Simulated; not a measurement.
# One crystal, many levels of theory: WS2 (layered bulk) (P6_3/mmc), part 2 of 2

Wanted: a ladder of band gaps for WS2 (layered bulk) (P6_3/mmc), from density functionals to G0W0.

Density functionals, hybrids and G0W0, plane waves, PAW. Known limits of the many-body steps: finite bands, screening cutoff and k mesh; no spin-orbit coupling in G0W0.

So far. Step 4 (HSE06 on the 6×6×2 mesh): Over mesh and listed points the gap is 1.201 eV, from k = Γ to k = (0.167, 0.167, 0.000). The least direct gap found is 2.447 eV, at k = (0.333, 0.333, 0.000). HSE06 against PBEsol: 1.201 − 0.661 = +0.540 eV. The runs also differ in mesh (12×12×2 and 6×6×2), so how much of this comes from the functional alone is not known.

In doubt: masses and optical values from hybrid runs of this build are listed as unsure (step 6), which bears on the screening that GW takes from such a start.

### Step 6. G0W0@HSE06, 9×9×2 mesh, 191 empty bands, screening to 90 eV, PAW set soft_1 files

This step: G0W0 on HSE06, plane waves, PAW; PAW set soft_1.

input.yaml reads:

```yaml
crystal:
  lattice:
    - [3.1149875803, 0.0, 0.0]
    - [-1.5574937902, 2.697658377, 0.0]
    - [0.0, 0.0, 11.7767699793]
  atoms:
    - { symbol: W, position: [0.3333333333, 0.6666666667, 0.25] }
    - { symbol: S, position: [0.6666666667, 0.3333333333, 0.3835053407] }
    - { symbol: S, position: [0.6666666667, 0.3333333333, 0.1164946593] }
    - { symbol: W, position: [0.6666666667, 0.3333333333, 0.75] }
    - { symbol: S, position: [0.3333333333, 0.6666666667, 0.8835053407] }
    - { symbol: S, position: [0.3333333333, 0.6666666667, 0.6164946593] }
kpoints:
  mp_grid: { grid: [9, 9, 2] }
hamiltonian:
  xc: hse06
  pseudopotentials: { kind: paw, paw: { folder: soft_1 } }
scf:
  occupations: { method: fixed }
gw:
  n_empty_bands: 191
  ecut_chi: 90
  qp_bands: [v2, c2]
  qp_kpoints: band_edges
  screening: { model: contour_deformation }
```

Launch:

```console
$ dft run input.yaml --threads 3 --pin off --max-ram 92160MiB --backend cuda --events-out ev --progress --plain --runs-dir out --devices 1 --max-vram 13GiB
```

Numbers of over 12 decimals in the logs are rounded to 6 here.

Log:

```text
GPUs: using 1 of 1 available (devices: 1).
[...]
GPU FFT provider: cuFFT
GPU libraries: cuBLAS 13.8.2, cuFFT 12.4.0, cuSOLVER 12.3.4
Crystal: 6 atoms, lattice volume = 98.962 Å³
Basis set: ecut = 420 eV, 1923 PW (Γ)
Bands: 32, of which v1, the nominal top of the filled ones, is band 26 counted from 1 (25 counted from 0)
Symmetry: 24 space group operations
[...]
k-points: 24 of 162
[...]
1    27     15.6482   -13.7025    -3.9303   -17.9103  0.7870    15.9266    15.9257  root
     1    28     15.6482   -13.7025    -3.9303   -17.9103  0.7870    15.9266    15.9257  root
[...]
23    25     11.8823   -18.6060     0.6531   -18.1570  0.7924    12.0861    12.0864  root
    23    26     11.8823   -18.6060     0.6531   -18.1570  0.7924    12.0861    12.0864  root
    23    27     14.5300   -15.7503    -3.5405   -19.6176  0.7913    14.8577    14.8568  root
    23    28     14.5300   -15.7503    -3.5405   -19.6176  0.7913    14.8577    14.8568  root
[key lines of the parts left out:]
Free energy (F): -24388.719526 eV
Fermi energy:    12.783071 eV
```

The job ended after 95 s (1 × NVIDIA H100 80GB HBM3 (shared by 6 runs) with 3 threads of AMD EPYC 7R13 (Zen 3), shared host; peak memory 2.1 GiB).

Numbers from this step:

```
bands summed                                    : 217
RPA ε∞ on this mesh (eigenvalues)               : 6.157, 11.40, 11.40
plane waves in the screening matrix             : 205
G0W0 gap over the corrected points              : 1.341 eV
k of the valence top                            : 0, 0, 0
k of the conduction bottom                      : 0.1111, 0.2222, 0
starting gap on the mesh                        : 1.335 eV
Z at the valence top                            : 0.7908
Z at the conduction bottom                      : 0.7977
least direct G0W0 gap over the corrected points : 2.542 eV
```

Over 14 of 24 irreducible mesh points the G0W0 gap is 1.341 eV, from k = Γ to k = (0.111, 0.222, 0.000). The HSE06 gap of this run on the mesh is 1.335 eV. The two states that bound the G0W0 gap lie that far apart at the start, so the correction of the gap is 1.341 − 1.335 = +0.006 eV. G0W0@HSE06 against G0W0@PBEsol with 438 bands: 1.341 − 1.197 = +0.144 eV. The runs also differ in empty bands (412 and 191) and screening cutoff (eV) (150.0 and 90), so how much of this comes from the start alone is not known.

### Step 7. The ladder

Each gap is the least one over the points named; times are wall times on shared hosts, not benchmarks. A G0W0 time includes the run's own self-consistent start. Runs with listed points see these and the mesh alone, so an edge that moves elsewhere is missed. Rows marked * are further runs, not shown as steps, whose inputs differ from the G0W0 step on the same start in the columns given; solver thresholds can differ too.

```csv
level,mesh,"files, cutoff","bands summed, screening",points,gap (eV),valence top,conduction bottom,least direct gap (eV),time
PBEsol,12×12×2,"soft_1 PAW, 420 eV",-,mesh and path,0.661,Γ,"(0.167, 0.167, 0.000)",1.922,7.8 s
PBEsol+SOC,12×12×2,"soft_1 PAW, 420 eV",-,mesh and listed points,0.624,Γ,"(0.167, 0.167, 0.000)",1.710,15 s
HSE06,6×6×2,"soft_1 PAW, 420 eV",-,mesh and listed points,1.201,Γ,"(0.167, 0.167, 0.000)",2.447,16 s
G0W0@PBEsol*,9×9×2,"soft_1 PAW, 420 eV","130, 60 eV",14 of 24 irreducible mesh points,1.095,Γ,"(0.111, 0.222, 0.000)",2.401,29 s
G0W0@PBEsol,9×9×2,"soft_1 PAW, 420 eV","438, 150 eV",14 of 24 irreducible mesh points,1.197,Γ,"(0.111, 0.222, 0.000)",2.383,99 s
G0W0@HSE06,9×9×2,"soft_1 PAW, 420 eV","217, 90 eV",14 of 24 irreducible mesh points,1.341,Γ,"(0.111, 0.222, 0.000)",2.542,95 s
```

### Step 8. Results

```
PBEsol, over mesh and path                                            : 0.661 eV
PBEsol+SOC, over mesh and listed points                               : 0.624 eV
HSE06, over mesh and listed points                                    : 1.201 eV
G0W0@PBEsol (438 bands, 9×9×2), over 14 of 24 irreducible mesh points : 1.197 eV
G0W0@HSE06, over 14 of 24 irreducible mesh points                     : 1.341 eV
known limits                                                          : finite bands, screening cutoff and k mesh; no spin-orbit coupling in G0W0
```

**Reading.** The rows run from 0.624 eV (PBEsol+SOC) to 1.341 eV (G0W0@HSE06). They differ in mesh, bands and screening cutoff of G0W0 and the points over which the gap was sought as well as in level, so only pairs that share these are like for like. PBEsol+SOC against PBEsol: 0.624 − 0.661 = −0.037 eV, with the same mesh, set of files (read in its fully relativistic form for the spin-orbit run) and cutoff, and both edges at the same k points. The spin-orbit run sees mesh and listed points alone, so its gap is an upper bound: the coupling can move an edge off these points, and the change over the zone, its sign included where it is small, is not known. G0W0@PBEsol (438 bands, 9×9×2) moves the gap of its own start on the mesh by 1.197 − 0.787 = +0.410 eV, between the same two levels. Over mesh and path, PBEsol puts the conduction bottom at k = (0.167, 0.167, 0.000), where no G0W0 correction was computed. The G0W0 gap over the whole zone is therefore not known from this run; at its settings it can only be equal to or under the 1.197 eV found, and no correction is carried over from another point. For the start itself the gap is 0.661 eV over mesh and path and 0.787 eV on the mesh of the G0W0 run, in runs that differ in mesh (12×12×2 and 9×9×2). G0W0@HSE06 moves the gap of its own start on the mesh by 1.341 − 1.335 = +0.006 eV, between the same two levels. Over mesh and listed points, HSE06 puts the conduction bottom at k = (0.167, 0.167, 0.000), where no G0W0 correction was computed. The G0W0 gap over the whole zone is therefore not known from this run; at its settings it can only be equal to or under the 1.341 eV found, and no correction is carried over from another point. For the start itself the gap is 1.201 eV over mesh and listed points and 1.335 eV on the mesh of the G0W0 run, in runs that differ in mesh (6×6×2 and 9×9×2). What spin-orbit coupling does to the G0W0 levels was not computed, so no sum with the G0W0 gap is formed. For G0W0@PBEsol: from 130 bands and 60 eV to 438 bands and 150 eV the gap moves by 1.197 − 1.095 = +0.102 eV; bands and screening cutoff rise together, so their parts are not told apart. Two runs can't test a law of convergence, so the limit is not known. The other G0W0 rows are shown at one basis each (217 bands), so their distance from the limit is not known here. The G0W0 runs are scalar-relativistic. No pair of G0W0 runs that differ in the mesh alone is shown (9×9×2 is a supercell whose nearest images lie 24 Å apart), so the error from the mesh is not known here. G0W0 is shown with one set of atomic data (soft_1 PAW), so the error from the files is not known here.

[Paths, hosts, dates, memory and timing lines, banners, echoed tables and standing remarks are left out of the program output.]

[Logs are printed without paths, hosts, clocks, repeated set-up lines and the standing remarks that a program may print on its own settings, such as how far it seeks lower states.]

[Runs of the session that timed out or met a known fault of the program may be left out.]

[Cells called generated may have been cut or substituted from an entry of the Crystallography Open Database or the Materials Project.]

[Hosts, paths, dates, database ids (printed as entryN), source tags and the programs' standing remarks are cut or masked in the printed files.]

[Where an RPA ε∞ is given, it is that of the G0W0 mesh and is not shown converged in it. Names of k-points follow the symmetry that the program found, which can be lower than the space group named. Band edges on a path are those of the sampled points; other points can move an edge, and change direct to indirect where valleys lie close.]

[Hybrid gaps are those of their k-mesh and are not shown converged in it.]
